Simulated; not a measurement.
# Offsets and T(E) for GaN/AlN

Is the second crystal in GaN/AlN a barrier for electrons, for holes, or both? The lead is GaN zinc blende(001) and the layer set into it AlN zinc blende(001), on a common net of side 3.217 Å (+0.0 % and +3.4 % against typed lattice constants near PBE's). Layer spacings come from each crystal relaxed along the normal on that net, and the joins take bond lengths estimated from both crystals. The first steps treat the bulk crystals alone. A measured valence offset exists (0.60 eV, GaN higher) and is compared at the end.

Method: PBE DFT, plane waves, PAW files, in the first sound run; inputs show where later runs differ.

This is a report of a sequence of runs, with most program output left out.

## 1. The starting structure

It takes space group F-43m (No. 216, cubic). The conventional cell has a = 4.550 Å, b = 4.550 Å, c = 4.550 Å, α = 90.00°, β = 90.00°, γ = 90.00°. Nearest to Ga lie 4 N at 1.97 Å. Nearest to N lie 4 Ga at 1.97 Å. Farther neighbours and most contacts between anions are not listed.

## 2. Relaxing along the normal, strain 0, crystal GaN zinc blende(001)

The crystal is held to the common net and relaxed along the normal.

Contents of input.yaml:

```yaml
crystal:
  lattice:
    - [3.2173358544, 0.0, 0.0]
    - [0.0, 3.2173358544, 0.0]
    - [0.0, 0.0, 4.55]
  atoms:
    - { symbol: Ga, position: [0.0, 0.0, 0.0] }
    - { symbol: "N", position: [0.5, 0.0, 0.25] }
    - { symbol: Ga, position: [0.5, 0.5, 0.5] }
    - { symbol: "N", position: [0.0, 0.5, 0.75] }
kpoints:
  mp_grid: { grid: [8, 8, 6] }
scf:
  occupations: { method: fixed }
  max_iter: 120
hamiltonian:
  xc: pbe
output: {}
relax:
  f_tol: 0.01
  max_steps: 40
  cell: { fix: [a, b, angles] }
```

Run with:

```sh
$ dft run input.yaml --threads 8 --pin off --max-ram 20480MiB --backend cpu --events-out ev --progress --plain --runs-dir out
```

Elapsed: 2.2 s, on 8 threads of Arm Neoverse V2, shared host; peak memory 0.45 GiB.

Little changed from the start: no atom moved by 0.005 Å and no cell edge by 0.1 %.

This step gave:

```yaml
free_energy: -8335.8156 eV
fermi_energy: 9.236 eV
pressure: -0.05358 GPa
```

## 3. The bulk crystal and its band edges, strain 0, crystal GaN zinc blende(001)

The band edges of this cell are searched, off the mesh as well.

input.yaml, as its differences from that of step 2:

```diff
@@ -4,3 +4,3 @@
     - [0.0, 3.2173358544, 0.0]
-    - [0.0, 0.0, 4.55]
+    - [0.0, 0.0, 4.5469038784]
   atoms:
@@ -12,2 +12,3 @@
   mp_grid: { grid: [8, 8, 6] }
+  band_path: { path: [VBM, CBM], npoints: 24 }
 scf:
@@ -17,6 +18,7 @@
   xc: pbe
-output: {}
-relax:
-  f_tol: 0.01
-  max_steps: 40
-  cell: { fix: [a, b, angles] }
+output:
+  eigenvalues: true
+checkpoint:
+  write: GaN.run
+  compress: false
+  write_wavefunctions: false
```

Run time: 1.8 s. Hardware: 8 threads; peak memory 0.44 GiB.

This step gave:

```yaml
gap_on_the_k_mesh: 1.537 eV
gap_on_path: 1.537 eV, by band count; negative where bands overlap
edge_places_on_path: 0, 0 1/A along the path
```

Levels at VBM (eV): -6.01, -2.61, -2.61, 0.00, 0.00, 0.00, 1.54, 3.34, 6.49.

The searched edges give 1.54 eV, as on the mesh.

## 4. Relaxing along the normal, strain 0.0341, crystal AlN zinc blende(001)

System of this step: AlN. The structure is tetragonal, space group I-4m2 (No. 119). The conventional cell has a = 3.217 Å, b = 3.217 Å, c = 4.295 Å, α = 90.00°, β = 90.00°, γ = 90.00°. Nearest to Al lie 4 N at 1.93 Å. Nearest to N lie 4 Al at 1.93 Å. Farther neighbours and most contacts between anions are not listed.

Contents of input.yaml:

```yaml
crystal:
  lattice:
    - [3.2173358544, 0.0, 0.0]
    - [0.0, 3.2173358544, 0.0]
    - [0.0, 0.0, 4.295]
  atoms:
    - { symbol: Al, position: [0.0, 0.0, 0.0] }
    - { symbol: "N", position: [0.5, 0.0, 0.25] }
    - { symbol: Al, position: [0.5, 0.5, 0.5] }
    - { symbol: "N", position: [0.0, 0.5, 0.75] }
kpoints:
  mp_grid: { grid: [8, 8, 6] }
scf:
  occupations: { method: fixed }
  max_iter: 120
hamiltonian:
  xc: pbe
output: {}
relax:
  f_tol: 0.01
  max_steps: 40
  cell: { fix: [a, b, angles] }
```

The job ended after 1.9 s (8 threads; peak memory 0.38 GiB).

Relaxation path:

```csv
step,energy less that of the first step (eV),largest force component (eV/Å),pressure (GPa),volume (Å³)
1,0.0000,0.0000,-7.48,44.46
2,-0.0056,0.0000,-6.26,44.12
3,-0.0076,0.0000,-5.24,43.85
4*,-0.0060,0.0000,-5.31,43.85
5,-0.0061,0.0000,-5.22,43.83
6*,-0.0060,0.0000,-5.22,43.83
```

Relaxation steps marked * repeat the geometry before them on a plane-wave basis chosen anew for their cell, so energy and pressure can jump there.

The run keeps the 16 symmetry operations that it works with, so distortions that break them were not tested.

```
conventional cell, symmetrised  before  after  change
                         a (Å)   3.217  3.217  +0.0 %
                         b (Å)   3.217  3.217  +0.0 %
                         c (Å)   4.295  4.234  -1.4 %
              volume (Å³/atom)   11.11  10.96  -1.4 %
```

The relaxed structure:

```xyz
4
Lattice="3.2173 0.0000 0.0000 0.0000 3.2173 0.0000 0.0000 0.0000 4.2342" Properties=species:S:1:pos:R:3 pbc="T T T"
Al    0.0000    0.0000    0.0000
N     1.6087    0.0000    1.0586
Al    1.6087    1.6087    2.1171
N     0.0000    1.6087    3.1757
```

This step gave:

* free energy: -1848.3492 eV
* Fermi energy: 6.646 eV
* pressure: -5.224 GPa

The cell shrank by 1.4 % in volume.

## 5. The bulk crystal and its band edges, strain 0.0341, crystal AlN zinc blende(001)

The band edges of the next crystal.

input.yaml, as its differences from that of step 4:

```diff
@@ -4,3 +4,3 @@
     - [0.0, 3.2173358544, 0.0]
-    - [0.0, 0.0, 4.295]
+    - [0.0, 0.0, 4.2342344535]
   atoms:
@@ -12,2 +12,3 @@
   mp_grid: { grid: [8, 8, 6] }
+  band_path: { path: [VBM, CBM], npoints: 24 }
 scf:
@@ -17,6 +18,7 @@
   xc: pbe
-output: {}
-relax:
-  f_tol: 0.01
-  max_steps: 40
-  cell: { fix: [a, b, angles] }
+output:
+  eigenvalues: true
+checkpoint:
+  write: AlN.run
+  compress: false
+  write_wavefunctions: false
```

Elapsed: 1.1 s, on 8 threads; peak memory 0.35 GiB; 6.9 s of CPU time.

This step gave:

```yaml
free_energy: -1848.3491 eV
gap_on_the_k_mesh: 2.963 eV
gap_on_path: 2.963 eV, by band count; negative where bands overlap
```

Levels at VBM (eV): -4.48, -2.26, -2.26, -0.26, -0.26, 0.00, 2.96, 3.55, 7.39.

The searched edges give 2.96 eV, as on the mesh.

## 6. Transmission through the layer, stack GaN 16 / AlN 2, barrier thickness 2.17 Å

This step: PBE DFT, plane waves, PAW files; ballistic transmission by layer matching, the first crystal as both leads.

System of this step: GaN (16) / AlN (2). The cell holds 18 atoms: 8 Ga, 9 N and 1 Al. Cell: a = 3.217 Å, b = 3.217 Å, c = 20.433 Å, α = 85.5°, β = 85.5°, γ = 90.0°. Regions: 0: GaN, 16 atoms (8 Ga and 8 N); 1: AlN, 2 atoms (1 Al and 1 N). The structure's axis is c.

The layer is set into the first crystal, whose middle serves as both leads. T(E) is solved over a window about the lead's gap, at the wavevectors (0, 0).

Contents of input.yaml:

```yaml
crystal:
  lattice:
    - [3.2173358544, 0.0, 0.0]
    - [0.0, 3.2173358544, 0.0]
    - [1.6086679272, 1.6086679272, 20.3056333554]
  atoms:
    - { symbol: Ga, position: [0.0, 0.0, 0.0] }
    - { symbol: "N", position: [0.4720095909, -0.0279904091, 0.0559808182] }
    - { symbol: Ga, position: [0.4440191818, 0.4440191818, 0.1119616364] }
    - { symbol: "N", position: [-0.0839712273, 0.4160287727, 0.1679424546] }
    - { symbol: Ga, position: [-0.1119616364, -0.1119616364, 0.2239232729] }
    - { symbol: "N", position: [0.3600479545, -0.1399520455, 0.2799040911] }
    - { symbol: Ga, position: [0.3320575454, 0.3320575454, 0.3358849093] }
    - { symbol: "N", position: [-0.1959328638, 0.3040671362, 0.3918657275] }
    - { symbol: Ga, position: [-0.2239232729, -0.2239232729, 0.4478465457] }
    - { symbol: "N", position: [0.248086318, -0.251913682, 0.5038273639] }
    - { symbol: Ga, position: [0.2200959089, 0.2200959089, 0.5598081821] }
    - { symbol: "N", position: [-0.3078945002, 0.1921054998, 0.6157890004] }
    - { symbol: Ga, position: [-0.3358849093, -0.3358849093, 0.6717698186] }
    - { symbol: "N", position: [0.1361246816, -0.3638753184, 0.7277506368] }
    - { symbol: Ga, position: [0.1081342725, 0.1081342725, 0.783731455] }
    - { symbol: "N", position: [-0.4198561366, 0.0801438634, 0.8397122732] }
    - { symbol: Al, position: [-0.446676868, -0.446676868, 0.8933537361] }
    - { symbol: "N", position: [0.0272574931, -0.4727425069, 0.9454850139] }
kpoints:
  mp_grid: { grid: [8, 8, 1] }
scf:
  occupations: { method: fixed }
  max_iter: 120
hamiltonian:
  xc: pbe
output:
  eigenvalues: true
  transmission:
    leads: [[7, 9]]
    kpoints: [[0.0, 0.0]]
    e_range: [-1.5, 3.5]
    de: 0.06
  write_potential: true
  write_density: true
  volumetric_format: npy
```

Wall time 9.9 s (8 threads); peak memory 1.3 GiB.

A gap read on the k-mesh alone can miss the band edges.

This step gave:

| Property | Result |
| --- | --- |
| free energy | -34267.4220 eV |
| Fermi energy | 8.982 eV |
| gap on the k-mesh | 1.711 eV |
| potential step in the lower lead | 1.6 meV |
| slowest decay in the lead, at its filling level | 0.1197 Å⁻¹ |

One spin. Transmission, mean over the listed wavevectors against energy, zero at the highest filled level on the SCF mesh:

energy (eV), transmission, mean over the listed wavevectors and a bar:
```
    -1.50       2.29 ##############################
    -1.32       2.25 #############################
    -1.14       2.20 #############################
    -0.96       2.14 ############################
    -0.84       2.09 ###########################
    -0.66       2.00 ##########################
    -0.48       1.87 ########################
    -0.30       1.67 ######################
    -0.12       1.32 #################
     0.00       0.83 ###########
     0.06       0.00 
     0.24       0.00 
     0.36       0.00 
     0.54       0.00 
     0.72       0.00 
     0.90       0.00 
     1.08       0.00 
     1.26       0.00 
     1.44       0.00 
     1.62       0.23 ###
     1.74       0.63 ########
     1.92       0.78 ##########
     2.10       0.83 ###########
     2.28       0.86 ###########
     2.46       0.88 ###########
     2.64       0.89 ############
     2.82       0.89 ############
     2.88       0.89 ############
     2.94       0.89 ############
     3.12       0.87 ###########
     3.30       0.31 ####
     3.48       1.42 ###################
```

Lower lead, k parallel (0, 0); values up to 1.5 1/Å, a degenerate pair printed once or twice; energies at which all values exceed this have no row. Im kz of the slowest decaying states against energy, zero at the highest filled level on the SCF mesh:

```
energy (eV)  decay 1 (Å⁻¹)  decay 2 (Å⁻¹)  decay 3 (Å⁻¹)  decay 4 (Å⁻¹)
    -1.5000          0.960              -              -              -
    -1.2600          0.930              -              -              -
    -1.0200          0.902              -              -              -
    -0.7800          0.873              -              -              -
    -0.4800          0.838              -              -              -
    -0.2400          0.810              -              -              -
     0.0000          0.781              -              -              -
     0.2400         0.0776          0.204          0.204          0.752
     0.4800          0.107          0.303          0.303          0.723
     0.7200          0.119          0.370          0.370          0.693
     1.0200          0.116          0.434          0.434          0.654
     1.2600         0.0989          0.475          0.475          0.621
     1.5000         0.0583          0.509          0.510          0.587
     1.7400          0.539          0.539          0.551           1.35
     1.9800          0.512          0.564          0.564           1.31
     2.2200          0.469          0.586          0.586           1.27
     2.5200          0.408           0.61          0.610           1.22
     2.7600          0.351          0.626          0.626           1.18
     3.0000          0.281          0.640          0.640           1.14
     3.2400          0.181          0.653          0.653           1.10
```

Lower lead, k parallel (0, 0). Re kz of states that move upwards against energy, zero at the highest filled level on the SCF mesh:

```csv
energy (eV),channel 1 (Å⁻¹),channel 2 (Å⁻¹),channel 3 (Å⁻¹)
-1.50,-0.734,-0.734,-0.355
-1.32,-0.671,-0.671,-0.323
-1.14,-0.610,-0.610,-0.291
-0.96,-0.549,-0.549,-0.258
-0.84,-0.508,-0.508,-0.236
-0.66,-0.444,-0.444,-0.203
-0.48,-0.377,-0.377,-0.168
-0.30,-0.301,-0.301,-0.131
-0.12,-0.208,-0.208,-0.0875
0.00,-0.117,-0.116,-0.0485
0.06,-,-,-
0.24,-,-,-
0.36,-,-,-
0.54,-,-,-
0.72,-,-,-
0.90,-,-,-
1.08,-,-,-
1.26,-,-,-
1.44,-,-,-
1.62,0.0285,-,-
1.74,0.0756,-,-
1.92,0.120,-,-
2.10,0.157,-,-
2.28,0.191,-,-
2.46,0.224,-,-
2.64,0.256,-,-
2.82,0.288,-,-
2.94,0.309,-,-
3.12,0.341,-,-
3.30,0.373,-,-
3.48,-1.26,0.407,-
```

At the listed wavevectors the lead's channels close after -0.00 eV and open again at +1.62 eV (grid energies). At +1.82 eV, 0.2 eV over the upper of these grid energies, the mean transmission is 0.72, and at -0.20 eV it is 1.5. In the worse lead the potential repeats within 1.6 meV, which the program lets pass.

## 7. T(E) of the stack, stack GaN 16 / AlN 4, barrier thickness 4.28 Å

System of this step: GaN (16) / AlN (4). The cell holds 20 atoms: 8 Ga, 10 N and 2 Al. Cell: a = 3.217 Å, b = 3.217 Å, c = 22.423 Å, α = 90.0°, β = 90.0°, γ = 90.0°. Regions: 0: GaN, 16 atoms (8 Ga and 8 N); 1: AlN, 4 atoms (2 Al and 2 N). The structure's axis is c.

A thicker layer on the same net, with the same lead.

Contents of input.yaml:

```yaml
crystal:
  lattice:
    - [3.2173358544, 0.0, 0.0]
    - [0.0, 3.2173358544, 0.0]
    - [0.0, 0.0, 22.4227505821]
  atoms:
    - { symbol: Ga, position: [0.0, 0.0, 0.0] }
    - { symbol: "N", position: [0.5, 0.0, 0.0506952064] }
    - { symbol: Ga, position: [0.5, 0.5, 0.1013904129] }
    - { symbol: "N", position: [0.0, 0.5, 0.1520856193] }
    - { symbol: Ga, position: [0.0, 0.0, 0.2027808257] }
    - { symbol: "N", position: [0.5, 0.0, 0.2534760322] }
    - { symbol: Ga, position: [0.5, 0.5, 0.3041712386] }
    - { symbol: "N", position: [0.0, 0.5, 0.354866445] }
    - { symbol: Ga, position: [0.0, 0.0, 0.4055616515] }
    - { symbol: "N", position: [0.5, 0.0, 0.4562568579] }
    - { symbol: Ga, position: [0.5, 0.5, 0.5069520643] }
    - { symbol: "N", position: [0.0, 0.5, 0.5576472708] }
    - { symbol: Ga, position: [0.0, 0.0, 0.6083424772] }
    - { symbol: "N", position: [0.5, 0.0, 0.6590376837] }
    - { symbol: Ga, position: [0.5, 0.5, 0.7097328901] }
    - { symbol: "N", position: [0.0, 0.5, 0.7604280965] }
    - { symbol: Al, position: [0.0, 0.0, 0.8090048255] }
    - { symbol: "N", position: [0.5, 0.0, 0.8562139584] }
    - { symbol: Al, position: [0.5, 0.5, 0.9034230914] }
    - { symbol: "N", position: [0.0, 0.5, 0.9506322243] }
kpoints:
  mp_grid: { grid: [8, 8, 1] }
scf:
  occupations: { method: fixed }
  max_iter: 120
hamiltonian:
  xc: pbe
output:
  eigenvalues: true
  transmission:
    leads: [[7, 9]]
    kpoints: [[0.0, 0.0]]
    e_range: [-1.5, 3.5]
    de: 0.06
  write_potential: true
  write_density: true
  volumetric_format: npy
  elf: true
```

Elapsed: 9.3 s, on 8 threads; peak memory 1.3 GiB.

This step gave:

* free energy: -35191.5993 eV
* Fermi energy: 8.810 eV
* gap on the k-mesh: 1.793 eV
* potential step in the lower lead: 1.9 meV

One spin. Transmission, mean over the listed wavevectors against energy, zero at the highest filled level on the SCF mesh:

energy (eV), transmission, mean over the listed wavevectors and a bar:
```
   -1.380       2.00 ##############################
   -1.200       1.70 #########################
   -1.020       1.43 #####################
   -0.780       1.15 #################
   -0.600       0.98 ###############
   -0.420       0.84 #############
   -0.180       0.66 ##########
    0.000       0.39 ######
    0.180       0.00 
    0.420       0.00 
    0.600       0.00 
    0.780       0.00 
    1.020       0.00 
    1.200       0.00 
    1.380       0.00 
    1.620       0.02 
    1.800       0.32 #####
    1.980       0.45 #######
    2.220       0.56 ########
    2.400       0.62 #########
    2.580       0.66 ##########
    2.820       0.71 ###########
    3.000       0.74 ###########
    3.180       0.78 ############
    3.420       0.82 ############
```

Electrostatic potential energy in the ca plane at fractional y = 0.000, with atoms of Ga and N and Al within 0.2 Å of it. With pseudopotentials it is smooth inside the atoms' cores, unlike the true potential.

Values in eV, 5 rows by 16 columns, each cell a mean:
```
 13   9 -10  -4  12  13   0 -11   6  13   9  -3  -1  12  12  -6
 11  11   5  -6  -1  12   9   2 -12  10  11   5  -8   2  11   7
  8  11  11 -19 -15  11  11   5 -34   6  11  10 -22 -11  11  11
 12  11   0  -2   6  12   6  -2  -1  12  11   1  -2   8  12   3
 13   9 -11  -6  12  13  -2 -12   5  13   9  -2  -1  12  12  -8
```
Columns run along c (16.0 Å, from fractional 0.29 to 1.00 of the cell; values clipped at the 3rd and 97th percentile), rows up along a (3.2 Å). Atoms in or near the plane, at fractional coordinates: Ga at (0.41, 0.00), N at (0.46, 0.50), Ga at (0.61, 0.00), N at (0.66, 0.50), Al at (0.81, 0.00), N at (0.86, 0.50).

Valence density in the ca plane at fractional y = 0.000, with atoms of Ga and N and Al within 0.2 Å of it. It is the smooth field of the valence electrons, not physical close to the nuclei.

Ten steps, logarithmic in the rise over the least value, from '0' (0 e/Å³) to '9' (36 e/Å³), each cell a mean:
```
85210000001487410000000268621000000147841000
32221000000133221100000123222100000012322210
12343100000011343210000001234320000001123431
13454210000001355320000001245431000000134542
12444210000001344310000001244421000000134432
12232100000112232100000011223210000001223321
53210000001355211000000145421100000125531100
96200000001599410000001379721000000159951000
```
Columns run along c (16.0 Å, from fractional 0.00 to 0.71 of the cell), rows up along a (3.2 Å). Atoms in or near the plane, at fractional coordinates: Ga at (0.00, 0.00), N at (0.05, 0.50), Ga at (0.20, 0.00), N at (0.25, 0.50), Ga at (0.41, 0.00), N at (0.46, 0.50), Ga at (0.61, 0.00), N at (0.66, 0.50).

ELF in the ca plane at fractional y = 0.000, with atoms of Ga and N and Al within 0.2 Å of it. It is the smooth field of the valence electrons, not physical close to the nuclei.

Ten even steps from '0' (0.02) to '9' (0.81), each cell a mean:
```
01222000012100122100001200022200001210012210
23686410011222477520001222358741000122247863
48989841001125998962000123798985100012599897
69627961000148943984100025982697200003795289
69858951000137966973000025995796200012697588
36998620001224799741001122589873000122369985
02454200012211245310001210135420001121124541
10211000012010121000001101022100001210012100
```
Columns run along c (16.0 Å, from fractional 0.00 to 0.71 of the cell), rows up along a (3.2 Å). Atoms in or near the plane, at fractional coordinates: Ga at (0.00, 0.00), N at (0.05, 0.50), Ga at (0.20, 0.00), N at (0.25, 0.50), Ga at (0.41, 0.00), N at (0.46, 0.50), Ga at (0.61, 0.00), N at (0.66, 0.50).

At the listed wavevectors the lead's channels close after +0.06 eV and open again at +1.62 eV (grid energies). At +1.82 eV, 0.2 eV over the upper of these grid energies, the mean transmission is 0.34, and at -0.14 eV it is 0.62. In the worse lead the potential repeats within 1.9 meV, which the program lets pass.

[end of part 1 of 3]

[Logs are printed without paths, hosts, clocks, repeated set-up lines and the standing remarks that a program may print on its own settings, such as how far it seeks lower states.]

[Hosts, paths, dates, database ids (printed as entryN), source tags and the programs' standing remarks are cut or masked in the printed files.]
